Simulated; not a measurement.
# SbI3 bilayer (AB) in a perpendicular field, part 2 of 2

Wanted: the out-of-plane response of the SbI3 bilayer (AB). A positive field points along +c.

Plane-wave DFT, PBEsol-D3(BJ), built-in PAW.

So far. Step 8 (Single point, field 0.3 V/Å): The dipole is 0.861 e·Å, and the gap 1.835 eV.

**9. Response, atoms held (continued)**

Electrons, planar mean, per unit field. Induced electron density against z:

z (Å), induced electron density (e/Å³ per V/Å) and a bar from the least value:
```
      4.5    0.00001 ###############
      5.0    0.00002 ###############
      5.5    0.00006 ###############
      6.0    0.00018 ###############
      6.5    0.00052 #################
      7.0    0.00134 #####################
      7.5    0.00275 ###########################
      8.0    0.00331 ##############################
      8.5    0.00160 ######################
      9.0    0.00084 ##################
      9.5    0.00021 ###############
     10.0   -0.00038 #############
     10.5   -0.00044 ############
     11.0    0.00041 ################
     11.5    0.00037 ################
     12.0   -0.00011 ##############
     12.5   -0.00059 ############
     13.0   -0.00124 #########
     13.5   -0.00178 ######
     14.0   -0.00029 #############
     14.5    0.00161 ######################
     15.0    0.00139 #####################
     15.5    0.00091 ###################
     16.0    0.00009 ###############
     16.5   -0.00022 #############
     17.0   -0.00053 ############
     17.5    0.00024 ################
     18.0    0.00052 #################
     18.5   -0.00017 ##############
     19.0   -0.00044 ############
     19.5   -0.00145 ########
     20.0   -0.00298 #
     20.5   -0.00310 
     21.0   -0.00167 #######
     21.5   -0.00067 ###########
     22.0   -0.00024 #############
     22.5   -0.00008 ##############
     23.0   -0.00003 ##############
     23.5   -0.00001 ##############
     24.0    0.00000 ##############
```

The smaller of the gaps on the path and on the k-mesh, counted as 0 under 0.03 eV. The gap by applied field:

```csv
applied field (V/Å),gap (eV)
-0.050,2.00
0.000,2.01
0.050,2.00
0.100,1.98
0.200,1.91
0.300,1.83
```

By hand: between -0.05 and 0.05 V/Å the dipole changes by 0.2868 e·Å, a slope of 2.868 e·Å²/V. A perfect conductor of thickness t has p = ε₀AEt, so t = 180.95 × 2.868 / 45.122 = 11.50 Å (e/ε₀ = 180.95 V·Å, A in Å²).

The induced dipole is that of a conductor 11.50 Å thick.

**10. The same run with other settings**

This step: plane-wave DFT, PBEsol-D3(BJ), built-in PAW.

A run with a changed input: it repeats the earlier run at 0.05 V/Å with basis.ecutwfc to 700 eV and scf.eigensolver.kind to davidson.

input.yaml

```yaml
crystal:
  lattice:
    - [7.2182282821, 0.0, 0.0]
    - [-3.6091141411, 6.2511690626, 0.0]
    - [0.0, 0.0, 28.1298424488]
  atoms:
    - { symbol: I, position: [0.6682964864, -0.0012973855, 0.3199449132] }
    - { symbol: I, position: [0.0012973855, 0.6695938719, 0.3199449132] }
    - { symbol: I, position: [0.3304061281, 0.3317035136, 0.3199449132] }
    - { symbol: Sb, position: [0.3333333333, 0.6666666667, 0.3829065406] }
    - { symbol: Sb, position: [0.6666666667, 0.3333333333, 0.3830081022] }
    - { symbol: I, position: [0.3296065903, 0.0015104232, 0.445731617] }
    - { symbol: I, position: [-0.0015104232, 0.3280961671, 0.445731617] }
    - { symbol: I, position: [0.6719038329, 0.6703934097, 0.445731617] }
    - { symbol: I, position: [0.3370600764, 0.3318229102, 0.554268383] }
    - { symbol: I, position: [0.6681770898, 1.0052371662, 0.554268383] }
    - { symbol: I, position: [-0.0052371662, 0.6629399236, 0.554268383] }
    - { symbol: Sb, position: [0.0, 0.0, 0.6169918978] }
    - { symbol: Sb, position: [0.3333333333, 0.6666666667, 0.6170934594] }
    - { symbol: I, position: [-0.0016298198, 0.3346307188, 0.6800550868] }
    - { symbol: I, position: [0.6653692812, 0.6637394614, 0.6800550868] }
    - { symbol: I, position: [0.3362605386, 1.0016298198, 0.6800550868] }
kpoints:
  mp_grid: { grid: [12, 12, 1] }
  band_path:
    path: [[0, 0, 0], [0.5, 0, 0], [0.33333333, 0.33333333, 0], [0, 0, 0]]
    npoints: 16
hamiltonian:
  xc: pbesol
  dispersion: d3bj
scf:
  occupations: { method: fermi_dirac, width: 0.05 }
  convergence: { dr2_threshold: 1.0e-10 }
  eigensolver: { kind: davidson }
efield:
  axis: 3
  dipole_correction: true
  ramp_position: 0.97
  ramp_width: 0.06
  amplitude: 0.05
output:
  write_potential: true
  write_density: true
  volumetric_format: npy
basis:
  ecutwfc: "700 eV"
```

Run with:

```
$ dft run input.yaml --threads 4 --pin off --max-ram 12288MiB --backend cpu --events-out ev --progress --plain --runs-dir out
```

The job ended after 23 min (4 threads of Arm Neoverse V2, shared host; peak memory 11 GiB; 1.5 h of CPU time).

Numbers from this step:

```yaml
gap_on_the_k_mesh: 2.000 eV
dipole_along_the_normal: 0.1434 e·Å
gap_along_the_path: 1.996 eV
smallest_direct_gap_along_the_path: 2.018 eV
gap_the_smaller_of_path_and_mesh: 1.996 eV
```

Electronic bands along the path, in eV, zero at the Fermi level of the run, which the smearing sets inside the gap:

```csv
point,band 129,band 130,band 131,band 132,band 133,band 134,band 135,band 136
Γ,-1.60,-1.46,-1.38,-1.06,0.95,1.02,1.20,1.20
halfway,-1.43,-1.29,-1.11,-1.06,1.11,1.20,1.24,1.43
M,-1.64,-1.35,-1.16,-1.13,1.12,1.23,1.30,1.60
halfway,-1.61,-1.46,-1.32,-1.25,1.20,1.27,1.36,1.48
K,-1.58,-1.51,-1.48,-1.37,1.20,1.27,1.29,1.51
halfway,-1.40,-1.29,-1.21,-1.09,1.06,1.27,1.31,1.40
Γ,-1.60,-1.46,-1.38,-1.06,0.95,1.02,1.20,1.20
```

```csv
quantity,this run,earlier run,difference
dipole along the normal (e·Å),0.1434,0.1434,2.7e-7
gap along the path (eV),1.996,1.996,-1.9e-4
smallest direct gap along the path (eV),2.018,2.018,-2.0e-4
gap on the k-mesh (eV),2.000,2.000,-1.9e-4
```

Nothing in the table moves by 0.01 in its unit (for the dipole 0.5 % and 5e-5 e·Å). The run took 16 SCF cycles against 15.

On this path the gap is indirect, 2.00 eV, with the valence top between Γ and M and the conduction bottom at Γ. The least direct gap is 2.02 eV.

**11. A changed input**

An input spoilt on purpose, to show how the run answers: it repeats the earlier run at 0.05 V/Å with scf.occupations from method: fermi_dirac, width: 0.05 to method: fermi_dirac, width: 2.0, and scf.max_iter set to 100.

input.yaml: that of step 10 with these lines changed.

```diff
@@ -31,5 +31,5 @@
 scf:
-  occupations: { method: fermi_dirac, width: 0.05 }
+  occupations: { method: fermi_dirac, width: 2.0 }
   convergence: { dr2_threshold: 1.0e-10 }
-  eigensolver: { kind: davidson }
+  max_iter: 100
 efield:
@@ -44,3 +44 @@
   volumetric_format: npy
-basis:
-  ecutwfc: "700 eV"
```

It took 10 min on 4 threads; peak memory 9.8 GiB.

The run was cut off at its time limit.

The fault put into the input: a smearing of electronvolts.

**12. Results**

```json
{"gap without field": "2.01 eV", "ionisation energy, upper face": "5.86 eV", "electron affinity, upper face": "3.85 eV", "equivalent conductor thickness, atoms held": "11.5 Å"}
```

In words: The induced dipole equals that of a perfect conductor 11.50 Å thick, while the outer atoms lie 10.13 Å apart; an out-of-plane ε follows only once a thickness t is chosen, by 1 − 1/ε = 11.50 Å / t. The gap goes from 2.01 eV to 1.83 eV at 0.3 V/Å. Semilocal functionals give gaps that are too small, and excitons are not included. Spin-orbit coupling is left out, which matters for the bands of elements this heavy. With this functional, D3(BJ) tends to leave the relaxed cell short of measured lattice constants, by some per cent.

[Logs are printed without paths, hosts, clocks, repeated set-up lines and the standing remarks that a program may print on its own settings, such as how far it seeks lower states.]

[Hosts, paths, dates, database ids (printed as entryN), source tags and the programs' standing remarks are cut or masked in the printed files.]

[Maps of the electrostatic potential energy from the program leave out the sawtooth potential of an applied field or a dipole correction, so their vacuum need not be flat; planar profiles and work functions include it.]
